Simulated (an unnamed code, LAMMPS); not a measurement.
# How settings change the result for amorphous Cd6Zn25Se6Te25 (62 atoms), part 2 of 2

Aim: see how far forces, energy and pressure of amorphous Cd6Zn25Se6Te25 (62 atoms) move when the settings change, and what each change costs. A setting counts as converged where the r.m.s. difference of forces stays under 1 % of the r.m.s. force.

unnamed code; Kohn-Sham DFT, PBE, PAW (set soft_2), plane waves.

The cell: 6 Cd, 25 Zn, 6 Se and 25 Te. The quench rate of 500 K/ps far exceeds what a furnace or splat quench reaches. The network of bonds at the start is that of the classical potential that made the cell. The Brillouin zone is sampled at Γ only, in a cell whose shortest periodic width is 12 Å. Spin–orbit coupling is left out.

So far. Step 10 (Functional BLYP): Forces differ from the reference by 48 meV/Å r.m.s., 13 % of their size; the pressure by +3.1 GPa. Step 11 (Cutoff 250 eV): Forces differ from the reference by 40 meV/Å r.m.s., 11 % of their size, far over a tolerance of 1 %; the energy by +945 meV/atom and the pressure by +0.23 GPa. The setting is coarser than the default on purpose.

**13. The reference in detail**

With the settings judged, the reference run is read for its physics.

Neighbours are counted within 3.18 Å (Te-Zn), 3.30 Å (Te-Cd), 3.08 Å (Zn-Se), 3.18 Å (Cd-Se).

Length of the force by element and coordination:

```
element  coordination  atoms  mean length of the force (eV/Å)  spread  least   most
     Cd           all      6                            0.505   0.153  0.301  0.729
     Cd             1      1                            0.729       0  0.729  0.729
     Cd             3      2                              0.6  0.0054  0.595  0.605
     Cd             4      2                            0.382   0.081  0.301  0.463
     Cd             5      1                            0.336       0  0.336  0.336
     Se           all      6                            0.692   0.167   0.47   1.00
     Se             4      5                            0.714   0.175   0.47   1.00
     Se             5      1                            0.581       0  0.581  0.581
     Te           all     25                            0.665   0.304  0.233   1.49
     Te             2      3                            0.453   0.113  0.363  0.613
     Te             3     11                            0.721   0.251  0.483   1.18
     Te             4     10                            0.673   0.375  0.233   1.49
     Te             5      1                            0.604       0  0.604  0.604
     Zn           all     25                            0.460   0.179  0.150  0.854
     Zn             3     11                            0.443   0.210  0.150  0.854
     Zn             4     14                            0.472   0.149  0.177  0.753
```

States in the cell by windows of 1 eV, zero at the Fermi level; the larger projections on atomic orbitals stand beside the total:

```
from (eV)  to (eV)  total   Zn d  Te p  Cd d  Zn s  Se p  Te s
      -14      -13   10.3    0.2   0.1   0.0   0.9   0.0   0.1
      -13      -12    2.9    0.0   0.0   0.0   0.3   0.0   1.4
      -12      -11   32.3    0.7   0.6   0.8   2.0   0.1  27.4
      -11      -10   15.8    0.5   0.4   0.4   0.6   0.0  13.7
      -10       -9    5.3    0.0   0.1   5.0   0.0   0.1   0.0
       -9       -8   54.8    0.7   0.7  52.2   0.2   0.1   0.9
       -8       -7  238.9  231.2   2.9   0.5   0.9   2.0   0.9
       -7       -6   11.9   10.7   0.3   0.0   0.3   0.3   0.2
       -6       -5   25.6    1.6   8.9   0.1   7.9   4.6   0.9
       -5       -4   27.7    1.0  13.3   0.1   5.5   4.1   1.1
       -4       -3   34.6    0.9  22.3   0.1   2.0   6.6   0.6
       -3       -2   40.0    1.0  27.6   0.2   1.1   7.5   0.5
       -2       -1   35.5    0.7  26.8   0.2   1.3   3.7   0.5
       -1        0   22.1    0.2  15.4   0.1   2.4   1.2   0.4
        0        1   23.5    0.1  10.4   0.0   5.4   1.4   0.4
        1        2   19.4    0.1   5.4   0.0   5.1   1.0   0.4
        2        3   26.7    0.1   5.0   0.0   6.3   1.1   0.3
        3        4   33.9    0.0   2.9   0.0   2.6   0.6   0.2
        4        5   41.3    0.0   2.0   0.0   1.5   0.4   0.1
```

The curve was stored every 0.10 eV, coarse against its broadening of 0.08 eV, so these counts are rough.

Between -26 and -14 eV lie 1 more states.

The stored curve holds about 558 of the 916 electrons; the rest, give or take the few that broadening carries across the Fermi level, lie in deeper levels below its range.

The levels nearest the highest filled one (over half full), pooled over k-points and spins:

```
level less the highest filled one (eV)  occupation
                                -0.540           2
                                -0.420           2
                                -0.308           2
                                -0.227           2
                               -0.0809           2
                                     0        1.53
                                0.0257       0.467
                                 0.104           0
                                 0.220           0
                                 0.313           0
                                 0.340           0
                                 0.435           0
```

Valence density in the ac plane at fractional y = 0.734, with atoms of Cd and Zn and Se and Te within 0.2 Å of it. It is the smooth field of the valence electrons, not physical close to the nuclei.

Ten steps, logarithmic in the rise over the least value, from '0' (0 e/Å³) to '9' (26 e/Å³), each cell a mean:
```
1000000000011110000112321100000001
2110000000111110000011111000000011
7521000000111100000001111000000125
9731111000000000000001111111111137
5421222210000000000000111124543224
1112244321000000000000001247984211
0011244321000000011110000136863100
0001122211000000011111000012321100
0000011100000000000110000001111000
0000000000000000000000000000111000
0000011111111100000000000000011100
2111112112233211111110000000001112
5421111112344321233211100000001235
8732100011222211133211100000001258
7631000000111100011100000000001247
3211000000000000000000000000000123
1000000000000000000000000000000001
0000011100000000000000000000110000
0000111110000012321000000024553100
0000112110000137862100000147986200
0000111110000137962111111147986210
0000000000000013321123332124553110
1000000000000000011235652111111011
1000000000000000001135652100000001
```
Columns run along a (12.1 Å), rows up along c (12.1 Å). Atoms in or near the plane, at fractional coordinates: Cd at (0.84, 0.16), Zn at (0.01, 0.85), Zn at (0.47, 0.16), Se at (0.83, 0.75), Te at (0.00, 0.42).

Electrostatic potential energy in the ac plane at fractional y = 0.734, with atoms of Cd and Zn and Se and Te within 0.2 Å of it. With pseudopotentials it is smooth inside the atoms' cores, unlike the true potential.

Ten even steps from '0' (-19 eV) to '9' (11 eV), each cell a mean:
```
8999999999988889999863346899999998
5689999999887889999988778999999986
0038999999888899999998667899999730
0017888899988999999997656887778610
0147644579999999999998878742224641
7786234258999999999999898624642687
9986234248999999998888999732432799
9998643578999999998878899975457899
9999888899999999998888999998888999
9999988899999999999999999998877899
9999866788877899999999999999877899
5688753577422488865789999999988875
6347876786222378510268999999998635
9836899998644688510268999999997369
9636999999988999865789999999998449
3468999999999999999999999999999753
8899999999999999999999999999999988
9999988899999998889999999998788999
9999877789999863247999999863224799
9999876789999710003899999720001589
9999987889999710002787788720001589
9999999999999862136743335763124789
8999999999999998888627962688788888
8999999999999999999626853799999998
```
Columns run along a (12.1 Å; values clipped at the 3rd and 97th percentile), rows up along c (12.1 Å). Atoms in or near the plane, at fractional coordinates: Cd at (0.84, 0.16), Zn at (0.01, 0.85), Zn at (0.47, 0.16), Se at (0.83, 0.75), Te at (0.00, 0.42).

Within 0.4 eV of the Fermi level the largest share is Te p (67 % of the projected weight).

**14. Structure statistics**

Bonds and neighbours are counted at the geometry of the runs.

Density 5.54 g/cm³, 28.87 Å³ an atom.

g(r), total and by pair (bins of 0.2 Å):

```
r (Å)  total  Te-Te  Te-Zn  Te-Cd  Te-Se  Zn-Zn  Zn-Cd
 2.30   0.07   0.00   0.00   0.00   0.00   0.00   0.00
 2.50   1.07   0.00   0.17   0.00   0.00   0.36   0.00
 2.70   3.10   0.00   7.21   3.15   0.00   0.30   1.25
 2.90   1.43   0.00   2.46   5.19   0.00   0.83   0.54
 3.10   0.31   0.23   0.12   1.94   0.00   0.24   0.50
 3.30   0.40   1.23   0.20   0.00   0.00   0.62   0.00
 3.50   0.79   1.67   0.57   0.76   0.78   0.93   0.78
 3.70   0.62   0.82   0.08   0.70   1.05   0.82   1.06
 3.90   1.26   1.32   0.81   0.00   2.16   2.54   1.25
 4.10   1.19   2.31   0.34   0.57   1.67   1.75   0.56
 4.30   1.65   1.61   0.92   1.77   4.38   1.96   2.61
 4.50   1.37   1.58   1.34   1.65   1.65   1.01   2.12
 4.70   1.38   1.44   1.24   1.29   1.29   1.56   1.93
 4.90   0.99   0.95   1.18   1.19   0.60   0.48   1.57
 5.10   0.72   0.62   1.05   0.73   0.37   0.26   0.73
 5.30   0.83   0.73   0.77   1.00   0.00   0.98   0.85
 5.50   0.67   0.75   0.87   0.46   0.47   0.60   0.31
 5.70   0.74   0.70   0.92   0.58   0.73   0.91   0.59
 5.90   0.91   0.91   0.95   0.55   0.69   0.85   1.10
```

Bonds by pair of elements; cutoffs follow the first minimum of g(r), held within bounds set by covalent radii, and pairs that aren't listed don't count as bonded:

```
pair A-B  cutoff (Å)  bonds  mean length (Å)  spread (Å)  shortest (Å)  B about A  A about B
   Te-Zn        3.18     66             2.75       0.105          2.58       2.64       2.64
   Te-Cd         3.3     18             2.90       0.147          2.73       0.72          3
   Zn-Se        3.08     23             2.55       0.114          2.39       0.92       3.83
   Cd-Se        3.18      2             2.72       0.051          2.67      0.333      0.333
```

How many atoms have how many bonded neighbours:

```
element  mean  1  2   3   4  5
     Cd  3.33  1  0   2   2  1
     Se  4.17  0  0   0   5  1
     Te  3.36  0  3  11  10  1
     Zn  3.56  0  0  11  14  0
```

Bond angles, per cent of each kind in bins of 5°:

```
angle (°)  Te-Zn-Te  Zn-Te-Zn  Se-Zn-Te  Cd-Te-Zn  Zn-Se-Zn
    55–60       0.0       0.0       0.0       0.0       2.9
    60–65       0.0       1.6       0.0       0.0       2.9
    65–70       0.0       0.0       0.0       0.0       0.0
    70–75       0.0       3.2       0.0       0.0       2.9
    75–80       0.0       3.2       0.0       5.0       0.0
    80–85       1.6       8.1       0.0      10.0       0.0
    85–90       4.8       6.5       8.5       5.0       5.9
    90–95       9.5       6.5       4.3       5.0       2.9
   95–100      14.3      11.3      10.6      10.0       2.9
  100–105      11.1       4.8       8.5      12.5      14.7
  105–110      14.3       9.7      25.5       7.5      20.6
  110–115      12.7      12.9      14.9      12.5      20.6
  115–120       9.5      11.3       4.3      10.0      11.8
  120–125       1.6       4.8      10.6      12.5       2.9
  125–130       6.3       3.2       6.4       5.0       2.9
  130–135       9.5       0.0       0.0       0.0       0.0
  135–140       4.8       3.2       4.3       0.0       2.9
  140–145       0.0       1.6       2.1       0.0       0.0
  145–150       0.0       0.0       0.0       2.5       2.9
  150–155       0.0       1.6       0.0       0.0       0.0
  155–160       0.0       3.2       0.0       2.5       0.0
  160–165       0.0       1.6       0.0       0.0       0.0
  165–170       0.0       0.0       0.0       0.0       0.0
  170–175       0.0       1.6       0.0       0.0       0.0
```

Bond angles (no mean is given where the spread exceeds 20°):

```
   angle  count  mean (°)  spread (°)
Te-Zn-Te     63       110          14
Zn-Te-Zn     62         -           -
Se-Zn-Te     47       110        13.1
Cd-Te-Zn     40       106        17.5
Zn-Se-Zn     34       106        17.4
```

Bond length by coordination (bonds to H left out):

```
element  coordination  atoms  mean bond length (Å)
     Cd             1      1                  2.80
     Cd             3      2                  2.86
     Cd             4      2                  2.83
     Cd             5      1                  3.00
     Se             4      5                  2.54
     Se             5      1                  2.67
     Te             2      3                  2.75
     Te             3     11                  2.79
     Te             4     10                  2.78
     Te             5      1                  2.76
     Zn             3     11                  2.71
     Zn             4     14                  2.69
```

Rings of the network by King's shortest-path rule, up to 12 atoms, one path for each pair of neighbours; H, halogens, alkali and alkaline-earth atoms are left out, and the last column divides by all other atoms, bonded or not:

```
ring size (atoms)  rings  per network atom
                4      5             0.081
                6     45             0.726
                8     33             0.532
               10     11             0.177
               12      1             0.016
```

For some of the pairs, g(r) has its first main peak near 2.7 Å (Te-Zn) and 2.8 Å (Te-Cd). Counting bonds as in the table, 33 % of Cd atoms have 3 and as many 4, 83 % of Se atoms have 4, 44 % of Te atoms have 3 and 56 % of Zn atoms have 4 bonded neighbours. The Te-Zn-Te angle averages 110° with a spread of 14°. Rings of 6 atoms are the most common (47 % of those counted); sizes run from 4 to 12, where the search stops.

The surroundings of Cd3, one of the 6 Cd atoms, nearest first, numbered as they follow in the input and with coordinates relative to it.

```
atom      x      y      z  distance (Å)  bonds     Fx     Fy  Fz (eV/Å)
 Cd3   0.00   0.00   0.00          0.00      1  -0.14  -0.39      -0.60
Zn25  -0.47  -2.65   0.44          2.73      3   0.26  -0.14      -0.22
Zn29  -1.53   1.76  -1.54          2.79      3  -0.23  -0.01      -0.18
Te56  -0.08   1.24   2.50          2.80      4  -1.32   0.43       0.52
Zn31   2.36   1.44  -1.39          3.09      3  -0.11  -0.21       0.01
 Cd4  -0.26  -2.11  -2.94          3.63      3  -0.09   0.60       0.01
Te55   2.45  -1.37  -2.33          3.65      4   0.72  -0.40       0.54
Te48   0.50   2.93  -2.74          4.04      4  -0.11   0.16      -0.13
```

The column of bonds counts only the pairs Te-Zn within 3.18 Å, Te-Cd within 3.30 Å, Zn-Se within 3.08 Å, Cd-Se within 3.18 Å; other neighbours, such as metal atoms beside each other in a compound, aren't counted, and periodic images can show an atom twice.

**15. Summary of results**

```json
{
  "free energy per atom": "-5481.0137 eV/atom",
  "pressure": "0.4987 GPa",
  "r.m.s. force component": "0.3605 eV/Å",
  "wall time of the 9 DFT runs": "33 min"
}
```

What this shows: Tightening the reference moves its forces by 0.060 % with a cutoff of 500 eV, within the tolerance. No finished run tests a denser k-mesh on its own, so convergence there is open, and in a cell without a clear gap sampling can be the largest error. Of the other numerical variants, support functions medium (0.18 %) stays within 1 % of the reference; cutoff 250 eV (11 %) lies over 1 %. Among the changes of functional, dispersion, potentials or spin set against this reference, functional BLYP moves the forces most, by 48 meV/Å r.m.s. (13 %). At 62 atoms the run with support functions medium takes roughly 6.9 times the time of plane waves (whose run also made extra analyses, so the like-for-like ratio is larger), in 18 SCF cycles against 14. Differences between support functions and plane waves include what basis error the plane-wave run still has.

In the run with spin polarised: the cell holds a total moment of 1.83 μB. In the reference run: 2 levels are partly filled, by over 2 % (at Γ alone): no clear gap opens at this level. Levels of broken or missing bonds inside a gap of the host would look the same. Counting bonds as in the table, 33 % of Cd atoms have 3 and as many 4, 83 % of Se atoms have 4, 44 % of Te atoms have 3 and 56 % of Zn atoms have 4 bonded neighbours.

What to keep in mind: The force components of 0.36 eV/Å r.m.s. reflect the temperature of the frame as well as the gap between the generating potential and DFT. The pressure of a single frame lacks the kinetic term.

Wall times in the study that this comes from, which may hold more runs than are used here (Zn25Cd6Te25Se6, 62 atoms), on shared hosts:

| program | run | level | k-mesh | cutoff | hardware | wall time |
| --- | --- | --- | --- | --- | --- | --- |
| unnamed code | SCF and DOS | PBE | 1×1×1 | 420 eV | 4 threads of Arm Neoverse N1 | 1.8 min |
| unnamed code | SCF and DOS | PBE, medium-accuracy support functions | 1×1×1 | 420 eV | 4 threads of Arm Neoverse N1 | 13 min |
| unnamed code | SCF and DOS | PBE | 1×1×1 | 500 eV | 4 threads of Arm Neoverse N1 | 3.8 min |
| unnamed code | SCF and DOS | RPBE | 1×1×1 | 420 eV | 4 threads of Arm Neoverse N1 | 3.1 min |
| unnamed code | SCF and DOS | PBE, spin-polarised | 1×1×1 | 420 eV | 4 threads of Arm Neoverse N1 | 5.7 min |
| unnamed code | SCF and DOS | revPBE | 1×1×1 | 420 eV | 4 threads of Arm Neoverse N1 | 1.9 min |
| unnamed code | SCF and DOS | PBE+D3(BJ) | 1×1×1 | 420 eV | 4 threads of Arm Neoverse N1 | 94 s |
| unnamed code | SCF and DOS | BLYP | 1×1×1 | 420 eV | 4 threads of Arm Neoverse N1 | 1.7 min |
| unnamed code | SCF and DOS (altered settings) | PBE | 1×1×1 | 250 eV | 4 threads of Arm Neoverse N1 | 51 s |

[Logs are printed without paths, hosts, clocks, repeated set-up lines and the standing remarks that a program may print on its own settings, such as how far it seeks lower states.]

[Hosts, paths, dates, database ids (printed as entryN), source tags and the programs' standing remarks are cut or masked in the printed files.]
